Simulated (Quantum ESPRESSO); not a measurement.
# 1T-HfS2, 1 layer, stepped through biaxial strain, part 4 of 6

What law, if any, do the results for 1T-HfS2, 1 layer follow against biaxial strain?

Quantum ESPRESSO 7.5; plane-wave DFT, PBE, GBRV ultrasoft pseudopotentials.

So far. Step 3 (Relaxing the ions, -4 %): The relaxation lowers the energy by 19 meV an atom. Step 6 (Bands along a path, -4 %): Along this path the valence top lies at Γ and the conduction bottom at M.

### 7. Relaxation with pw.x, -3 %

m1.relax.in

```
&control
  prefix = 'm1.relax'
  outdir = './out'
  pseudo_dir = './pseudo'
  nstep = 40
  forc_conv_thr = 0.0003
  calculation = 'relax'
  tstress = .true.
/
&system
  ibrav = 0
  nat = 3
  ntyp = 2
  ecutwfc = 50
  ecutrho = 250
  occupations = 'smearing'
  smearing = 'fd'
  degauss = 0.002
/
&electrons
  conv_thr = 1e-09
  mixing_beta = 0.4
  electron_maxstep = 120
  mixing_mode = 'plain'
/
&ions
/
ATOMIC_SPECIES
  S   32.0600  s_pbe_v1.4.uspp.F.UPF
  Hf  178.4900  hf_pbe_v1.uspp.F.UPF
CELL_PARAMETERS angstrom
  3.54416821990000 0.00000000000000 0.00000000000000
  -1.77208410995000 3.06933971362000 0.00000000000000
  0.00000000000000 0.00000000000000 18.21215919100000
ATOMIC_POSITIONS crystal
  S   0.666666666700 0.333333333300 0.420761194600
  Hf  0.000000000000 0.000000000000 0.500000000000
  S   0.333333333300 0.666666666700 0.579238805400
K_POINTS automatic
  12 12 1 0 0 0
```

Command:

```
$ OMP_NUM_THREADS=1 mpirun -n 4 pw.x -nk 4 -in m1.relax.in > m1.relax.out
```

Output:

```text
[banner, memory and clock lines left out]
Program PWSCF v.7.5 starts
[...]
Message from routine setup:
[...]
number of electrons       =        24.00
     number of Kohn-Sham states=           16
     kinetic-energy cutoff     =      50.0000  Ry
     charge density cutoff     =     250.0000  Ry
[...]
number of k points=    19  Fermi-Dirac smearing, width (Ry)=  0.0020
[...]
Dense  grid:    89261 G-vectors     FFT dimensions: (  36,  36, 180)
[...]
negative rho (up, down):  1.190E-01 0.000E+00
     Starting wfcs are   21 randomized atomic wfcs
[...]
negative rho (up, down):  1.154E-01 0.000E+00
[...]
estimated scf accuracy    <       1.02525483 Ry
[...]
negative rho (up, down):  1.149E-01 0.000E+00
[...]
estimated scf accuracy    <       0.19017449 Ry
[...]
negative rho (up, down):  1.156E-01 0.000E+00
[...]
estimated scf accuracy    <       0.02371899 Ry
[...]
negative rho (up, down):  1.167E-01 0.000E+00
[...]
estimated scf accuracy    <       0.00576783 Ry
[...]
negative rho (up, down):  1.169E-01 0.000E+00
[...]
estimated scf accuracy    <       0.00207935 Ry
[...]
negative rho (up, down):  1.171E-01 0.000E+00
[...]
estimated scf accuracy    <       0.00097596 Ry
[...]
negative rho (up, down):  1.172E-01 0.000E+00
[...]
estimated scf accuracy    <       0.00000812 Ry
[...]
negative rho (up, down):  1.172E-01 0.000E+00
[...]
estimated scf accuracy    <       0.00000185 Ry
[...]
negative rho (up, down):  1.172E-01 0.000E+00
[...]
estimated scf accuracy    <       0.00000041 Ry
[...]
negative rho (up, down):  1.172E-01 0.000E+00
[...]
estimated scf accuracy    <       0.00000009 Ry
[...]
negative rho (up, down):  1.172E-01 0.000E+00
[...]
estimated scf accuracy    <          3.6E-09 Ry
[...]
negative rho (up, down):  1.172E-01 0.000E+00
[...]
the Fermi energy is    -1.1104 ev
!    total energy              =    -207.50457724 Ry
     estimated scf accuracy    <          3.3E-11 Ry
     smearing contrib. (-TS)   =      -0.00000000 Ry
     internal energy E=F+TS    =    -207.50457724 Ry
[...]
one-electron contribution =    -673.49508837 Ry
     hartree contribution      =     336.78390294 Ry
     xc contribution           =     -92.75692234 Ry
     ewald contribution        =     221.96353053 Ry
     convergence has been achieved in  12 iterations
     negative rho (up, down):  1.172E-01 0.000E+00
[...]
Total force =     0.035826     Total SCF correction =     0.000006
[...]
negative rho (up, down):  1.172E-01 0.000E+00
[...]
negative rho (up, down):  1.172E-01 0.000E+00
[...]
negative rho (up, down):  1.172E-01 0.000E+00
[...]
estimated scf accuracy    <       0.00013228 Ry
[...]
negative rho (up, down):  1.172E-01 0.000E+00
[...]
estimated scf accuracy    <       0.00004880 Ry
[...]
negative rho (up, down):  1.172E-01 0.000E+00
[...]
estimated scf accuracy    <       0.00000243 Ry
[...]
negative rho (up, down):  1.172E-01 0.000E+00
[...]
estimated scf accuracy    <       0.00000325 Ry
[...]
negative rho (up, down):  1.172E-01 0.000E+00
[...]
estimated scf accuracy    <       0.00000003 Ry
[...]
negative rho (up, down):  1.172E-01 0.000E+00
[...]
estimated scf accuracy    <       0.00000001 Ry
[...]
negative rho (up, down):  1.172E-01 0.000E+00
[...]
estimated scf accuracy    <          1.4E-09 Ry
[...]
negative rho (up, down):  1.172E-01 0.000E+00
[...]
the Fermi energy is    -1.1376 ev
!    total energy              =    -207.50568195 Ry
     estimated scf accuracy    <          2.2E-11 Ry
     smearing contrib. (-TS)   =      -0.00000000 Ry
     internal energy E=F+TS    =    -207.50568195 Ry
[...]
one-electron contribution =    -671.04055833 Ry
     hartree contribution      =     335.54890610 Ry
     xc contribution           =     -92.73947323 Ry
     ewald contribution        =     220.72544351 Ry
     convergence has been achieved in   8 iterations
     negative rho (up, down):  1.172E-01 0.000E+00
[...]
Total force =     0.025869     Total SCF correction =     0.000000
[...]
negative rho (up, down):  1.172E-01 0.000E+00
[...]
negative rho (up, down):  1.172E-01 0.000E+00
[...]
negative rho (up, down):  1.172E-01 0.000E+00
[...]
estimated scf accuracy    <       0.00016224 Ry
[...]
negative rho (up, down):  1.172E-01 0.000E+00
[...]
estimated scf accuracy    <       0.00006560 Ry
[...]
negative rho (up, down):  1.172E-01 0.000E+00
[...]
estimated scf accuracy    <       0.00000310 Ry
[...]
negative rho (up, down):  1.172E-01 0.000E+00
[...]
estimated scf accuracy    <       0.00000448 Ry
[...]
negative rho (up, down):  1.172E-01 0.000E+00
[...]
estimated scf accuracy    <       0.00000004 Ry
[...]
negative rho (up, down):  1.172E-01 0.000E+00
[...]
estimated scf accuracy    <       0.00000002 Ry
[...]
negative rho (up, down):  1.172E-01 0.000E+00
[...]
estimated scf accuracy    <          2.5E-09 Ry
[...]
negative rho (up, down):  1.172E-01 0.000E+00
[...]
the Fermi energy is    -1.1492 ev
!    total energy              =    -207.50648863 Ry
     estimated scf accuracy    <          5.8E-11 Ry
     smearing contrib. (-TS)   =      -0.00000000 Ry
     internal energy E=F+TS    =    -207.50648863 Ry
[...]
one-electron contribution =    -668.33927052 Ry
     hartree contribution      =     334.19009830 Ry
     xc contribution           =     -92.72042820 Ry
     ewald contribution        =     219.36311178 Ry
     convergence has been achieved in   8 iterations
     negative rho (up, down):  1.172E-01 0.000E+00
[...]
Total force =     0.015088     Total SCF correction =     0.000020
[...]
negative rho (up, down):  1.172E-01 0.000E+00
[...]
negative rho (up, down):  1.173E-01 0.000E+00
[...]
negative rho (up, down):  1.173E-01 0.000E+00
[...]
estimated scf accuracy    <       0.00033144 Ry
[...]
negative rho (up, down):  1.173E-01 0.000E+00
[...]
estimated scf accuracy    <       0.00014980 Ry
[...]
negative rho (up, down):  1.173E-01 0.000E+00
[...]
estimated scf accuracy    <       0.00000742 Ry
[...]
negative rho (up, down):  1.173E-01 0.000E+00
[...]
estimated scf accuracy    <       0.00001145 Ry
[...]
negative rho (up, down):  1.173E-01 0.000E+00
[...]
estimated scf accuracy    <       0.00000014 Ry
[...]
negative rho (up, down):  1.173E-01 0.000E+00
[...]
estimated scf accuracy    <       0.00000012 Ry
[...]
negative rho (up, down):  1.173E-01 0.000E+00
[...]
estimated scf accuracy    <       0.00000002 Ry
[...]
negative rho (up, down):  1.173E-01 0.000E+00
[...]
estimated scf accuracy    <          3.5E-10 Ry
[...]
negative rho (up, down):  1.173E-01 0.000E+00
[...]
estimated scf accuracy    <          9.1E-11 Ry
[...]
negative rho (up, down):  1.173E-01 0.000E+00
[...]
the Fermi energy is    -1.1573 ev
!    total energy              =    -207.50691123 Ry
     estimated scf accuracy    <          1.6E-11 Ry
     smearing contrib. (-TS)   =      -0.00000000 Ry
     internal energy E=F+TS    =    -207.50691123 Ry
[...]
one-electron contribution =    -664.55688029 Ry
     hartree contribution      =     332.28780424 Ry
     xc contribution           =     -92.69403448 Ry
     ewald contribution        =     217.45619930 Ry
     convergence has been achieved in  10 iterations
     negative rho (up, down):  1.173E-01 0.000E+00
[...]
Total force =     0.000285     Total SCF correction =     0.000011
[...]
negative rho (up, down):  1.173E-01 0.000E+00
[...]
negative rho (up, down):  1.173E-01 0.000E+00
[...]
negative rho (up, down):  1.173E-01 0.000E+00
[...]
estimated scf accuracy    <       0.00000011 Ry
[...]
negative rho (up, down):  1.173E-01 0.000E+00
[...]
estimated scf accuracy    <       0.00000005 Ry
[...]
negative rho (up, down):  1.173E-01 0.000E+00
[...]
estimated scf accuracy    <          2.1E-09 Ry
[...]
negative rho (up, down):  1.173E-01 0.000E+00
[...]
estimated scf accuracy    <          3.1E-09 Ry
[...]
negative rho (up, down):  1.173E-01 0.000E+00
[...]
estimated scf accuracy    <          2.7E-11 Ry
[...]
negative rho (up, down):  1.173E-01 0.000E+00
[...]
estimated scf accuracy    <          3.9E-11 Ry
[...]
negative rho (up, down):  1.173E-01 0.000E+00
[...]
the Fermi energy is    -1.1577 ev
!    total energy              =    -207.50691138 Ry
     estimated scf accuracy    <          3.9E-12 Ry
     smearing contrib. (-TS)   =      -0.00000000 Ry
     internal energy E=F+TS    =    -207.50691138 Ry
[...]
one-electron contribution =    -664.48422270 Ry
     hartree contribution      =     332.25130874 Ry
     xc contribution           =     -92.69353135 Ry
     ewald contribution        =     217.41953393 Ry
     convergence has been achieved in   7 iterations
     negative rho (up, down):  1.173E-01 0.000E+00
[...]
Total force =     0.000002     Total SCF correction =     0.000004
[...]
negative rho (up, down):  1.173E-01 0.000E+00
[...]
```

Elapsed: 84 s, on 4 MPI ranks of Intel Xeon Platinum 8375C at 2.90GHz (Ice Lake), shared host; peak memory 0.94 GiB.

Relaxation path:

```
step  energy less that of the first step (eV)  largest force (eV/Å)
   1                                   0.0000                0.6513
   2                                  -0.0150                0.4703
   3                                  -0.0260                0.2743
   4                                  -0.0318                0.0052
   5                                  -0.0318                0.0000
```

The atoms that moved most (Å):

```
atom     dx     dy      dz  length
  S3  0.000  0.000   0.049   0.049
  S1  0.000  0.000  -0.049   0.049
```

Final coordinates:

```xyz
3
Lattice="3.5442 0.0000 0.0000 -1.7721 3.0693 0.0000 0.0000 0.0000 18.2122" Properties=species:S:1:pos:R:3
S     1.7721    1.0231    7.6138
Hf    0.0000    0.0000    9.1061
S     0.0000    2.0462   10.5984
```

The relaxation lowers the energy by 11 meV an atom.

Numbers from this step:

```
free energy  : -2823.2754 eV
Fermi energy : -1.158 eV
```

### 8. Ground state, -3 %

m1.scf.in

```
&control
  prefix = 'm1.scf'
  outdir = './out'
  pseudo_dir = './pseudo'
  calculation = 'scf'
  tprnfor = .true.
/
&system
  ibrav = 0
  nat = 3
  ntyp = 2
  ecutwfc = 40
  ecutrho = 200
  occupations = 'smearing'
  smearing = 'fd'
  degauss = 0.002
  nbnd = 16
/
&electrons
  conv_thr = 1e-09
  mixing_beta = 0.4
  electron_maxstep = 120
  mixing_mode = 'plain'
/
ATOMIC_SPECIES
  S   32.0600  s_pbe_v1.4.uspp.F.UPF
  Hf  178.4900  hf_pbe_v1.uspp.F.UPF
CELL_PARAMETERS angstrom
  3.54416821990000 0.00000000000000 0.00000000000000
  -1.77208410995000 3.06933971362000 0.00000000000000
  0.00000000000000 0.00000000000000 18.21215919100000
ATOMIC_POSITIONS crystal
  S   0.666666666700 0.333333333300 0.418060635200
  Hf  0.000000000000 0.000000000000 0.500000000000
  S   0.333333333300 0.666666666700 0.581939364800
K_POINTS automatic
  12 12 1 0 0 0
```

Command:

```
$ OMP_NUM_THREADS=1 mpirun -n 4 pw.x -nk 4 -in m1.scf.in > m1.scf.out
```

Output:

```text
[banner, memory and clock lines left out]
Program PWSCF v.7.5 starts
[...]
Message from routine setup:
[...]
number of electrons       =        24.00
     number of Kohn-Sham states=           16
     kinetic-energy cutoff     =      40.0000  Ry
     charge density cutoff     =     200.0000  Ry
[...]
number of k points=    19  Fermi-Dirac smearing, width (Ry)=  0.0020
[...]
Dense  grid:    63719 G-vectors     FFT dimensions: (  32,  32, 160)
[...]
negative rho (up, down):  1.153E-01 0.000E+00
     Starting wfcs are   21 randomized atomic wfcs
[...]
negative rho (up, down):  1.114E-01 0.000E+00
[...]
estimated scf accuracy    <       1.02143060 Ry
[...]
negative rho (up, down):  1.108E-01 0.000E+00
[...]
estimated scf accuracy    <       0.19676053 Ry
[...]
negative rho (up, down):  1.113E-01 0.000E+00
[...]
estimated scf accuracy    <       0.02948418 Ry
[...]
negative rho (up, down):  1.123E-01 0.000E+00
[...]
estimated scf accuracy    <       0.00607655 Ry
[...]
negative rho (up, down):  1.123E-01 0.000E+00
[...]
estimated scf accuracy    <       0.00205007 Ry
[...]
negative rho (up, down):  1.126E-01 0.000E+00
[...]
estimated scf accuracy    <       0.00094453 Ry
[...]
negative rho (up, down):  1.126E-01 0.000E+00
[...]
estimated scf accuracy    <       0.00000714 Ry
[...]
negative rho (up, down):  1.126E-01 0.000E+00
[...]
estimated scf accuracy    <       0.00000270 Ry
[...]
negative rho (up, down):  1.126E-01 0.000E+00
[...]
estimated scf accuracy    <       0.00000023 Ry
[...]
negative rho (up, down):  1.126E-01 0.000E+00
[...]
estimated scf accuracy    <       0.00000007 Ry
[...]
negative rho (up, down):  1.126E-01 0.000E+00
[...]
estimated scf accuracy    <          3.9E-09 Ry
[...]
negative rho (up, down):  1.126E-01 0.000E+00
[...]
the Fermi energy is    -1.1606 ev
!    total energy              =    -207.50624888 Ry
     estimated scf accuracy    <          3.9E-11 Ry
     smearing contrib. (-TS)   =      -0.00000000 Ry
     internal energy E=F+TS    =    -207.50624888 Ry
[...]
one-electron contribution =    -664.46906661 Ry
     hartree contribution      =     332.23968700 Ry
     xc contribution           =     -92.69640326 Ry
     ewald contribution        =     217.41953399 Ry
     convergence has been achieved in  12 iterations
     negative rho (up, down):  1.126E-01 0.000E+00
[...]
Total force =     0.000041     Total SCF correction =     0.000009
[...]
```

It took 15 s on 4 MPI ranks; peak memory 0.58 GiB.

This step gave:

| Property | Result |
| --- | --- |
| free energy | -2823.2663 eV |
| Fermi energy | -1.161 eV |
| valence top, on the run's zero | -1.633 eV |
| conduction bottom, on the run's zero | -0.6730 eV |
| gap by band count | 0.9600 eV |

(Part 4 of 6 ends here.)

[Logs are printed without paths, hosts, clocks, repeated set-up lines and the standing remarks that a program may print on its own settings, such as how far it seeks lower states.]

[Hosts, paths, dates, database ids (printed as entryN), source tags and the programs' standing remarks are cut or masked in the printed files.]

[Maps of the electrostatic potential energy from the unnamed code leave out the sawtooth potential of an applied field or a dipole correction, so their vacuum need not be flat; planar profiles and work functions include it.]
